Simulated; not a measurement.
# linear Fe chain: how converged is the conductance?, part 2 of 4

Aim: which of lead length, box width, cutoff and smearing moves the conductance, and what does each cost?

DFT PBE, plane waves, PAW; relaxation of a chain's period (the session's first sound run).

So far. Step 2 (Relaxing the period): The cell's length comes to 2.266 Å with an absolute moment of 3.33 μB a cell.

### 3. Transmission, lattice sites 14, setting base run

This step: DFT PBE, plane waves, PAW; transmission of a junction in a chain.

System of this step: linear Fe chain, one atom replaced by C. The cell holds 14 atoms: 13 Fe and 1 C. Its edges and angles: a = 7.500 Å, b = 7.500 Å, c = 30.715 Å, α = 90.0°, β = 90.0°, γ = 90.0°. Vacuum lies along a and b. The structure's axis is c.

The base run has 14 atoms, a box of 7.5 Å, 420 eV and a smearing of 0.05 eV. The cell is read as a scatterer between two semi-infinite leads, named by two sites one period apart, and the states in its potential are matched to the leads' at each energy.

Contents of input.yaml:

```yaml
crystal:
  lattice:
    - [7.5, 0.0, 0.0]
    - [0.0, 7.5, 0.0]
    - [0.0, 0.0, 30.7152991232]
  atoms:
    - { symbol: Fe, position: [0.5, 0.5, 0.0], spin: 2.95 }
    - { symbol: Fe, position: [0.5, 0.5, 0.07377268], spin: 2.95 }
    - { symbol: Fe, position: [0.5, 0.5, 0.14754536], spin: 2.95 }
    - { symbol: Fe, position: [0.5, 0.5, 0.22131804], spin: 2.95 }
    - { symbol: Fe, position: [0.5, 0.5, 0.295090721], spin: 2.95 }
    - { symbol: Fe, position: [0.5, 0.5, 0.368863401], spin: 2.95 }
    - { symbol: Fe, position: [0.5, 0.5, 0.442636081], spin: 2.95 }
    - { symbol: C, position: [0.5, 0.5, 0.5] }
    - { symbol: Fe, position: [0.5, 0.5, 0.557363919], spin: 2.95 }
    - { symbol: Fe, position: [0.5, 0.5, 0.631136599], spin: 2.95 }
    - { symbol: Fe, position: [0.5, 0.5, 0.704909279], spin: 2.95 }
    - { symbol: Fe, position: [0.5, 0.5, 0.77868196], spin: 2.95 }
    - { symbol: Fe, position: [0.5, 0.5, 0.85245464], spin: 2.95 }
    - { symbol: Fe, position: [0.5, 0.5, 0.92622732], spin: 2.95 }
magnetization:
  spin_polarized: true
kpoints:
  mp_grid: { grid: [1, 1, 4] }
scf:
  occupations: { method: fermi_dirac, width: 0.05 }
hamiltonian:
  xc: pbe
output:
  transmission:
    e_range: [-2, 2]
    de: 0.035
    kmesh: [1, 1]
    reduced_basis: true
    leads: [[13, 0]]
  write_potential: true
  write_density: true
  volumetric_format: npy
```

On the command line:

```bash
$ dft run input.yaml --threads 4 --pin off --max-ram 8192MiB --backend cpu --events-out ev --progress --plain --runs-dir out
```

Numbers of over 12 decimals in the logs are rounded to 6 here.

The log of the run:

```text
[...]
Crystal: 14 atoms, lattice volume = 1727.736 Å³
Basis set: ecut = 420 eV, 33807 PW (Γ)
Bands: 151, of which v1, the nominal top of the filled ones, is band 106 counted from 1 (105 counted from 0)
Symmetry: 16 space group operations
[...]
k-points: 3 of 4
[...]
Starting moments: Σ|m| = 38.35 μB on 13 of 14 sites
[...]
SCF iter   1: F=—  HF=-58447.268923 eV  |F-HF|=—  |Δ(HF+E_count)|=         —  Δρ=3.39e-2 (↑3.39e-2 ↓2.79e-2)  dr2=5.44e1  dr2_m=1.01e1  M=46.514 μB ∫|m|=46.610 μB  β_m=0.30  ethr=3.10e-3  ⟨swp⟩=8.0  Hψ=3767  notcnv=0  defer=4
[...]
SCF iter  18: F=-58453.240076 eV  HF=-58453.240076 eV  |F-HF|=2.83e-8  |Δ(HF+E_count)|=  6.84e-10  Δρ=1.06e-6 (↑2.28e-7 ↓1.06e-6)  dr2=3.14e-8  dr2_m=3.63e-9  M=41.191 μB ∫|m|=42.683 μB  ethr=9.54e-12  ⟨swp⟩=12.7  Hψ=4380  notcnv=0
SCF 1 converged in 18 iterations: F = -58453.240076 eV  dr2 = 3.14e-8
[...]
transmission: 76 of 456 steps passed
transmission: 114 of 456 steps passed
[...]
transmission: 456 of 456 steps passed
Symmetry: 8 space group operations
[...]
Starting moments: Σ|m| = 38.35 μB on 13 of 14 sites; this step starts from the density that it was given
[...]
SCF iter   2: F=—  HF=-58553.746871 eV  |F-HF|=—  |Δ(HF+E_count)|=    1.01e2  Δρ=1.53e-1 (↑1.16e-1 ↓1.53e-1)  dr2=5.42e3  dr2_m=8.94e1  M=22.376 μB ∫|m|=23.280 μB  ethr=4.72e-7  ⟨swp⟩=1.3  Hψ=6303  notcnv=0
[...]
spin=Collinear: Resta preconditioning applied to the charge; magnetization (m = ρ↑ − ρ↓) channel mixes plain (no charge-response kernel on spin).
SCF iter   3: F=—  HF=-58458.084654 eV  |F-HF|=—  |Δ(HF+E_count)|=    9.57e1  Δρ=6.38e-2 (↑8.54e-3 ↓6.38e-2)  dr2=4.14e2  dr2_m=1.36e1  M=40.170 μB ∫|m|=41.838 μB  ethr=5.18e-6  ⟨swp⟩=1.0  Hψ=4752  notcnv=0
SCF iter   4: F=—  HF=-58453.245784 eV  |F-HF|=—  |Δ(HF+E_count)|=    4.84e0  Δρ=3.60e-3 (↑3.53e-4 ↓3.60e-3)  dr2=4.96e-1  dr2_m=4.36e-2  M=41.178 μB ∫|m|=42.670 μB  ethr=2.01e-6  ⟨swp⟩=1.0  Hψ=2967  notcnv=0
an SCF along what the orbitals of the run's state read of its open shells (or to have them read: on a GPU, or by another smearing), with 8 of the crystal's symmetry operations given up, reached no lower state that the run goes on to. This is no proof of a minimum
[...]
SCF iter   4: F=—  HF=-58453.240113 eV  |F-HF|=—  |Δ(HF+E_count)|=   4.89e-3  Δρ=4.34e-4 (↑5.43e-5 ↓4.34e-4)  dr2=1.05e-2  dr2_m=6.23e-4  M=41.190 μB ∫|m|=42.681 μB  ethr=4.72e-7  ⟨swp⟩=1.0  Hψ=2296  notcnv=0
[...]
WARN: The output density's exchange-correlation potential varies sharply where the density is thin. Do not read a vacuum level from v_tot or v_xc, or from such a field of the output density. On a cell that repeats whose density bears no net charge and no dipole along the vacuum's axis use v_es (v_loc + v_h of the components); under efield.dipole_correction with no amplitude use v_es + v_field, which holds any externa [...]
SCF converged after 18 iterations
Magnetization: 41.1906 μB (126.5953 up, 85.4047 down)
Absolute magnetization: 42.6830 μB (∫|ρ↑−ρ↓|, with the PAW one-centre terms)
[...]
Per-site moments (μB) at R_I (Å): [(2.963277, 0.934704), (2.976840, 0.934704), (2.965656, 0.934704), (2.968049, 0.934704), (2.962053, 0.934704), (2.912782, 0.934704), (2.090190, 0.726804), (-0.349438, 0.726804), (2.090190, 0.726804), (2.912782, 0.934704), (2.962053, 0.934704), (2.968049, 0.934704), (2.965656, 0.934704), (2.976840, 0.934704)]
Free energy (F): -58453.240076 eV
[...]
Internal energy: -58453.005911 eV  (E = F + TS)
E sigma→0 (E₀):  -58453.122994 eV
Entropy (-TS):   -0.234165 eV (-16.726 meV/atom)
Fermi energy:    -2.003935 eV
[...]
--- Band table (eV; the first three rows and the last of 6) ---
  k-point 0 ↑: bands = [... 102 lower, -4.3781, -4.3317, -4.1696, -4.1575, -4.1348, -3.9364, -3.8958, -3.8958, ... 41 higher]
  k-point 1 ↑: bands = [... 102 lower, -4.2954, -4.2255, -4.1586, -4.1575, -4.1348, -4.0076, -4.0076, -3.9331, ... 41 higher]
  k-point 2 ↑: bands = [... 102 lower, -4.1837, -4.1837, -4.1575, -4.1348, -4.1200, -4.1200, -4.0446, -4.0069, ... 41 higher]
  k-point 2 ↓: bands = [... 102 lower, -1.4401, -1.4182, -1.3906, -1.3531, -1.3417, -1.3391, -1.3194, -1.3194, ... 41 higher]
--- Transmission ---
  basis      : 497 plane waves across, 38 finite elements along
  points     : 1, standing for a mesh of 1 x 1
  filling    : by the input's occupations and mesh, since the crystals that have channels conduct as metals do. If one of these is a semiconductor, that mesh has misplaced its level
  energies   : 115 from -2.000000 to 1.990000 eV about the Fermi level, 0.035000 eV apart; the leads are filled to 0.000000 eV, and channels, transmission and decay are at -0.005000 eV
  crystal 0  : Fe1, at the sites [13, 0], period 2.2659 Å, over 29.46 Å; its Hamiltonian steps by up to 11.5 meV
    offset         : up to 0.0000 Å between an atom of the period and one for which it stands
    filled         : 2.0 meV over the level at which it is neutral
    channels       : 1.000000e0 up, 5.000000e0 down
    conductance    : 4.1306e14 S/m² at 300 K; may be off by some 0.0 % by where its bands' edges are placed, 0.0 % from the distance to neutral
  junction   : crystal 0 to crystal 0, 0.43 to 28.88 Å
    transmission   : 9.725856e-1 up, 3.071712e0 down
    error estimate : 5.584244e-5 up, 1.845968e-3 down from the reduction of the transverse basis, at the most 5.382990e-3 at 0.625000 eV
    conductance    : 2.7840e14 S/m² at 300 K (2.7827e14 on every other energy)
    error estimate : 0.0 % from the energy spacing and 0.0 % from band edges of the leads and from resonances (wavevectors taken as independent; lower de), 0.0 % from the reduction of the transverse basis, 0.5 % from the steps of its leads' Hamiltonians or their offsets (lay more layers), 0.0 % from the distance to neutral
    resistance     : 3.5883e-4 Ω µm² beyond half of each lead's own
```

The job ended after 5.2 min (4 threads of AMD EPYC 9R14 (Zen 4), shared host; peak memory 5.5 GiB).

Numbers from this step:

- energy at zero smearing: -58453.1230 eV
- total moment: 41.19 μB
- absolute moment: 42.68 μB
- transmission at the energy nearest the Fermi level, spin up: 0.9726
- transmission at the energy nearest the Fermi level, spin down: 3.072
- channels at the energy nearest the Fermi level, spin up: 1
- channels at the energy nearest the Fermi level, spin down: 5
- step of the lead's Hamiltonian: 11.5 meV
- conductance of the lead as this run defines it: 2.999 G₀
- conductance of the junction: 2.021 G₀

Transmission against energy, zero at the Fermi level:

| energy (eV) | spin up | spin down |
| --- | --- | --- |
| -2.00 | 2.74 | 0.325 |
| -1.90 | 2.76 | 0.322 |
| -1.79 | 2.75 | 0.320 |
| -1.69 | 2.69 | 0.319 |
| -1.58 | 2.59 | 0.317 |
| -1.48 | 2.46 | 0.315 |
| -1.37 | 2.31 | 0.311 |
| -1.23 | 2.03 | 0.301 |
| -1.12 | 1.18 | 1.58 |
| -1.02 | 0.531 | 1.97 |
| -0.92 | 0.546 | 1.92 |
| -0.81 | 0.660 | 1.95 |
| -0.70 | 0.762 | 2.07 |
| -0.60 | 0.848 | 2.56 |
| -0.49 | 0.916 | 2.77 |
| -0.39 | 0.965 | 2.86 |
| -0.28 | 0.993 | 2.91 |
| -0.18 | 1.000 | 2.94 |
| -0.07 | 0.989 | 3.13 |
| -0.01 | 0.973 | 3.07 |
| 0.07 | 0.952 | 3.03 |
| 0.17 | 0.914 | 3.01 |
| 0.28 | 0.874 | 3.02 |
| 0.38 | 0.834 | 3.02 |
| 0.48 | 0.797 | 3.04 |
| 0.59 | 0.765 | 3.07 |
| 0.69 | 0.736 | 3.06 |
| 0.80 | 0.712 | 3.05 |
| 0.91 | 0.691 | 3.06 |
| 1.01 | 0.672 | 3.06 |
| 1.11 | 0.655 | 3.00 |
| 1.22 | 0.639 | 2.99 |
| 1.36 | 0.618 | 2.99 |
| 1.47 | 0.772 | 2.98 |
| 1.57 | 0.949 | 2.97 |
| 1.68 | 1.08 | 2.94 |
| 1.78 | 1.17 | 2.92 |
| 1.89 | 1.23 | 0.724 |
| 1.99 | 1.28 | 1.71 |

Open channels of the lead against energy, zero at the Fermi level:

| energy (eV) | spin up | spin down |
| --- | --- | --- |
| -2.000 | 4 | 1 |
| -1.895 | 4 | 1 |
| -1.790 | 4 | 1 |
| -1.685 | 4 | 1 |
| -1.615 | 4 | 1 |
| -1.510 | 4 | 1 |
| -1.405 | 4 | 1 |
| -1.300 | 4 | 1 |
| -1.195 | 4 | 3 |
| -1.090 | 3 | 3 |
| -0.985 | 1 | 3 |
| -0.915 | 1 | 3 |
| -0.810 | 1 | 3 |
| -0.705 | 1 | 3 |
| -0.600 | 1 | 4 |
| -0.495 | 1 | 4 |
| -0.390 | 1 | 4 |
| -0.285 | 1 | 4 |
| -0.215 | 1 | 4 |
| -0.110 | 1 | 5 |
| -0.005 | 1 | 5 |
| 0.100 | 1 | 5 |
| 0.205 | 1 | 5 |
| 0.310 | 1 | 6 |
| 0.415 | 1 | 6 |
| 0.485 | 1 | 6 |
| 0.590 | 1 | 6 |
| 0.695 | 1 | 5 |
| 0.800 | 1 | 5 |
| 0.905 | 1 | 5 |
| 1.010 | 1 | 5 |
| 1.115 | 1 | 4 |
| 1.185 | 1 | 4 |
| 1.290 | 1 | 4 |
| 1.395 | 3 | 4 |
| 1.500 | 3 | 4 |
| 1.605 | 3 | 4 |
| 1.710 | 3 | 4 |
| 1.815 | 3 | 3 |
| 1.885 | 3 | 1 |

Site moment by atom:

| atom | site moment (μB) |
| --- | --- |
| Fe1 | 2.96 |
| Fe2 | 2.98 |
| Fe3 | 2.97 |
| Fe4 | 2.97 |
| Fe5 | 2.96 |
| Fe6 | 2.91 |
| Fe7 | 2.09 |
| C8 | -0.35 |
| Fe9 | 2.09 |
| Fe10 | 2.91 |
| Fe11 | 2.96 |
| Fe12 | 2.97 |
| Fe13 | 2.97 |
| Fe14 | 2.98 |

By hand: the program gives 2.7840 × 10^14 S/m² over the cell's cross-section of 56.25 Å² = 5.625 × 10^-19 m², so one cell conducts 1.566 × 10^-4 S. Divided by G0 = 2e²/h = 7.748 × 10^-5 S this is 2.02 G0, a resistance of 6.39 kΩ.

The conductance is 2.02 G₀, with 1 spin-up and 5 spin-down channels open in the lead. The lead's Hamiltonian steps by 11.5 meV, which the program lets pass, though it counts in the error estimate.

### 4. Transmission between the leads, lattice sites 8, k-mesh 1×1×8

System of this step: linear Fe chain, one atom replaced by C. The cell holds 8 atoms: 7 Fe and 1 C. Cell: a = 7.500 Å, b = 7.500 Å, c = 17.120 Å, α = 90.0°, β = 90.0°, γ = 90.0°. Vacuum lies along a and b. The structure's axis is c.

From the base run, the number of lead atoms is changed: the potential has to level off between the scatterer and its image for the ends to act as leads. Against the base run, the mesh along the wire has 8 points against 4.

Contents of input.yaml:

```yaml
crystal:
  lattice:
    - [7.5, 0.0, 0.0]
    - [0.0, 7.5, 0.0]
    - [0.0, 0.0, 17.119599499]
  atoms:
    - { symbol: Fe, position: [0.5, 0.5, 0.0], spin: 2.95 }
    - { symbol: Fe, position: [0.5, 0.5, 0.132359985], spin: 2.95 }
    - { symbol: Fe, position: [0.5, 0.5, 0.264719971], spin: 2.95 }
    - { symbol: Fe, position: [0.5, 0.5, 0.397079956], spin: 2.95 }
    - { symbol: C, position: [0.5, 0.5, 0.5] }
    - { symbol: Fe, position: [0.5, 0.5, 0.602920044], spin: 2.95 }
    - { symbol: Fe, position: [0.5, 0.5, 0.735280029], spin: 2.95 }
    - { symbol: Fe, position: [0.5, 0.5, 0.867640015], spin: 2.95 }
magnetization:
  spin_polarized: true
kpoints:
  mp_grid: { grid: [1, 1, 8] }
scf:
  occupations: { method: fermi_dirac, width: 0.05 }
hamiltonian:
  xc: pbe
output:
  transmission:
    e_range: [-2, 2]
    de: 0.035
    kmesh: [1, 1]
    reduced_basis: true
    leads: [[7, 0]]
  write_potential: true
  write_density: true
  volumetric_format: npy
```

The log of the run:

```text
[...]
Crystal: 8 atoms, lattice volume = 962.977 Å³
Basis set: ecut = 420 eV, 18809 PW (Γ)
Bands: 82, of which v1, the nominal top of the filled ones, is band 58 counted from 1 (57 counted from 0)
Symmetry: 16 space group operations
[...]
k-points: 5 of 8
[...]
Starting moments: Σ|m| = 20.65 μB on 7 of 8 sites
[...]
SCF iter   1: F=—  HF=-31588.627189 eV  |F-HF|=—  |Δ(HF+E_count)|=         —  Δρ=3.58e-2 (↑3.58e-2 ↓3.36e-2)  dr2=3.76e1  dr2_m=6.96e0  M=25.999 μB ∫|m|=26.045 μB  β_m=0.30  ethr=3.10e-3  ⟨swp⟩=7.0  Hψ=3358  notcnv=0  defer=5
[...]
SCF iter  18: F=-31589.550953 eV  HF=-31589.550953 eV  |F-HF|=2.56e-8  |Δ(HF+E_count)|=   2.15e-9  Δρ=1.27e-6 (↑3.01e-7 ↓1.27e-6)  dr2=2.79e-8  dr2_m=2.64e-9  M=21.187 μB ∫|m|=22.577 μB  ethr=3.58e-11  ⟨swp⟩=10.7  Hψ=3149  notcnv=0
SCF 1 converged in 18 iterations: F = -31589.550953 eV  dr2 = 2.79e-8
[...]
transmission: 44 of 264 steps passed
transmission: 66 of 264 steps passed
[...]
transmission: 264 of 264 steps passed
Symmetry: 8 space group operations
[...]
SCF iter   4: F=—  HF=-31589.550933 eV  |F-HF|=—  |Δ(HF+E_count)|=   3.31e-3  Δρ=1.27e-4 (↑2.01e-5 ↓1.27e-4)  dr2=2.57e-4  dr2_m=3.05e-5  M=21.187 μB ∫|m|=22.576 μB  ethr=8.62e-7  ⟨swp⟩=1.0  Hψ=1693  notcnv=0
[...]
SCF converged after 18 iterations
Magnetization: 21.1872 μB (68.5936 up, 47.4064 down)
Absolute magnetization: 22.5768 μB (∫|ρ↑−ρ↓|, with the PAW one-centre terms)
[...]
Per-site moments (μB) at R_I (Å): [(2.967750, 0.934704), (2.955758, 0.934704), (2.925893, 0.934704), (2.088786, 0.726804), (-0.344863, 0.726804), (2.088786, 0.726804), (2.925893, 0.934704), (2.955758, 0.934704)]
Free energy (F): -31589.550953 eV
[...]
Internal energy: -31589.418107 eV  (E = F + TS)
E sigma→0 (E₀):  -31589.484530 eV
Entropy (-TS):   -0.132846 eV (-16.606 meV/atom)
Fermi energy:    -2.108112 eV
[...]
--- Band table (eV; the first three rows and the last of 10) ---
  k-point 0 ↑: bands = [... 54 lower, -4.3263, -4.2729, -4.2507, -4.0039, -4.0039, -3.9325, -3.8840, -3.8840, ... 20 higher]
  k-point 1 ↑: bands = [... 54 lower, -4.3284, -4.2730, -4.2507, -4.0855, -4.0855, -3.9708, -3.8392, -3.8055, ... 20 higher]
  k-point 2 ↑: bands = [... 54 lower, -4.3349, -4.2731, -4.2506, -4.2079, -4.2079, -4.0695, -3.8374, -3.6941, ... 20 higher]
  k-point 4 ↓: bands = [... 54 lower, -1.7353, -1.5990, -1.5783, -1.4888, -1.4600, -1.2653, -1.2293, -1.2293, ... 20 higher]
--- Transmission ---
  basis      : 497 plane waves across, 22 finite elements along
  points     : 1, standing for a mesh of 1 x 1
[...]
filled         : 0.3 meV under the level at which it is neutral
    channels       : 1.000000e0 up, 5.000000e0 down
[...]
junction   : crystal 0 to crystal 0, 0.43 to 15.29 Å
    transmission   : 9.575843e-1 up, 3.093105e0 down
[...]
conductance    : 2.7884e14 S/m² at 300 K (2.7871e14 on every other energy)
[...]
resistance     : 4.8890e-4 Ω µm² beyond half of each lead's own
```

The job ended after 1.9 min (4 threads; peak memory 2.8 GiB).

The run finished; it serves as a test, and its numbers are not taken as the result.

### 5. The open system, lattice sites 10, k-mesh 1×1×6

System of this step: linear Fe chain, one atom replaced by C. The cell holds 10 atoms: 9 Fe and 1 C. Its edges and angles: a = 7.500 Å, b = 7.500 Å, c = 21.651 Å, α = 90.0°, β = 90.0°, γ = 90.0°. Vacuum lies along a and b. The structure's axis is c.

From the base run, the number of lead atoms is changed: the potential has to level off between the scatterer and its image for the ends to act as leads. Against the base run, the mesh along the wire has 6 points against 4.

Contents of input.yaml:

```yaml
crystal:
  lattice:
    - [7.5, 0.0, 0.0]
    - [0.0, 7.5, 0.0]
    - [0.0, 0.0, 21.6514993737]
  atoms:
    - { symbol: Fe, position: [0.5, 0.5, 0.0], spin: 2.95 }
    - { symbol: Fe, position: [0.5, 0.5, 0.104655567], spin: 2.95 }
    - { symbol: Fe, position: [0.5, 0.5, 0.209311133], spin: 2.95 }
    - { symbol: Fe, position: [0.5, 0.5, 0.3139667], spin: 2.95 }
    - { symbol: Fe, position: [0.5, 0.5, 0.418622267], spin: 2.95 }
    - { symbol: C, position: [0.5, 0.5, 0.5] }
    - { symbol: Fe, position: [0.5, 0.5, 0.581377733], spin: 2.95 }
    - { symbol: Fe, position: [0.5, 0.5, 0.6860333], spin: 2.95 }
    - { symbol: Fe, position: [0.5, 0.5, 0.790688867], spin: 2.95 }
    - { symbol: Fe, position: [0.5, 0.5, 0.895344433], spin: 2.95 }
magnetization:
  spin_polarized: true
kpoints:
  mp_grid: { grid: [1, 1, 6] }
scf:
  occupations: { method: fermi_dirac, width: 0.05 }
hamiltonian:
  xc: pbe
output:
  transmission:
    e_range: [-2, 2]
    de: 0.035
    kmesh: [1, 1]
    reduced_basis: true
    leads: [[9, 0]]
  write_potential: true
  write_density: true
  volumetric_format: npy
```

The log of the run:

```text
[...]
Crystal: 10 atoms, lattice volume = 1217.897 Å³
Basis set: ecut = 420 eV, 23913 PW (Γ)
Bands: 105, of which v1, the nominal top of the filled ones, is band 74 counted from 1 (73 counted from 0)
Symmetry: 16 space group operations
[...]
k-points: 4 of 6
[...]
Starting moments: Σ|m| = 26.55 μB on 9 of 10 sites
[...]
filled         : 2.0 meV over the level at which it is neutral
    channels       : 1.000000e0 up, 5.000000e0 down
[...]
junction   : crystal 0 to crystal 0, 0.43 to 19.82 Å
    transmission   : 9.615945e-1 up, 3.094290e0 down
[...]
conductance    : 2.7931e14 S/m² at 300 K (2.7909e14 on every other energy)
[...]
resistance     : 4.5234e-4 Ω µm² beyond half of each lead's own
[key lines of the parts left out:]
SCF converged after 18 iterations
Magnetization: 27.7613 μB (87.8807 up, 60.1193 down)
Free energy (F): -40544.129510 eV
Fermi energy:    -2.071992 eV
```

Elapsed: 2.9 min, on 4 threads; peak memory 3.5 GiB; 11 min of CPU time.

Side by side:

| quantity | unsound run | this run | difference |
| --- | --- | --- | --- |
| total moment (μB) | 21.187 | 27.761 | -6.57 |
| absolute moment (μB) | 22.577 | 29.245 | -6.67 |
| transmission at the energy nearest the Fermi level, spin up | 0.95758 | 0.96159 | -0.00401 |
| transmission at the energy nearest the Fermi level, spin down | 3.0931 | 3.0943 | -0.00118 |
| step of the lead's Hamiltonian (meV) | 83.2 | 35.6 | 47.6 |
| conductance of the lead as this run defines it (G₀) | 2.9987 | 2.9984 | 2.9e-4 |
| conductance of the junction (G₀) | 2.0243 | 2.0277 | -0.00341 |

The two runs differ clearly in the step of the lead's Hamiltonian: 83.2 meV against 35.6 meV.

Table of transmission by energy, zero at the Fermi level:

| energy (eV) | spin up | spin down |
| --- | --- | --- |
| -2.00 | 2.69 | 0.344 |
| -1.90 | 2.68 | 0.340 |
| -1.79 | 2.66 | 0.334 |
| -1.69 | 2.62 | 0.328 |
| -1.58 | 2.57 | 0.322 |
| -1.48 | 2.47 | 0.314 |
| -1.37 | 2.31 | 0.306 |
| -1.23 | 1.86 | 0.614 |
| -1.12 | 0.929 | 1.73 |
| -1.02 | 0.471 | 1.90 |
| -0.92 | 0.505 | 1.99 |
| -0.81 | 0.644 | 2.04 |
| -0.70 | 0.775 | 2.06 |
| -0.60 | 0.880 | 2.44 |
| -0.49 | 0.950 | 2.71 |
| -0.39 | 0.988 | 2.84 |
| -0.28 | 1.000 | 2.91 |
| -0.18 | 0.994 | 2.95 |
| -0.07 | 0.977 | 3.16 |
| -0.01 | 0.962 | 3.09 |
| 0.07 | 0.944 | 3.04 |
| 0.17 | 0.915 | 3.02 |
| 0.28 | 0.885 | 3.02 |
| 0.38 | 0.855 | 3.02 |
| 0.48 | 0.825 | 3.05 |
| 0.59 | 0.796 | 3.08 |
| 0.69 | 0.767 | 3.06 |
| 0.80 | 0.740 | 3.04 |
| 0.91 | 0.714 | 3.05 |
| 1.01 | 0.689 | 3.05 |
| 1.11 | 0.665 | 3.00 |
| 1.22 | 0.642 | 3.00 |
| 1.36 | 0.614 | 2.99 |
| 1.47 | 0.723 | 2.97 |
| 1.57 | 0.854 | 2.96 |
| 1.68 | 0.978 | 2.95 |
| 1.78 | 1.09 | 2.89 |
| 1.89 | 1.19 | 0.725 |
| 1.99 | 1.27 | 1.64 |

The conductance is 2.03 G₀, with 1 spin-up and 5 spin-down channels open in the lead. The conductance lies +0.3 % from that of the first transmission run. The lead's Hamiltonian steps by 35.6 meV, which the program calls too much for a lead.

[end of part 2 of 4]

[Logs are printed without paths, hosts, clocks, repeated set-up lines and the standing remarks that a program may print on its own settings, such as how far it seeks lower states.]

[Hosts, paths, dates, database ids (printed as entryN), source tags and the programs' standing remarks are cut or masked in the printed files.]
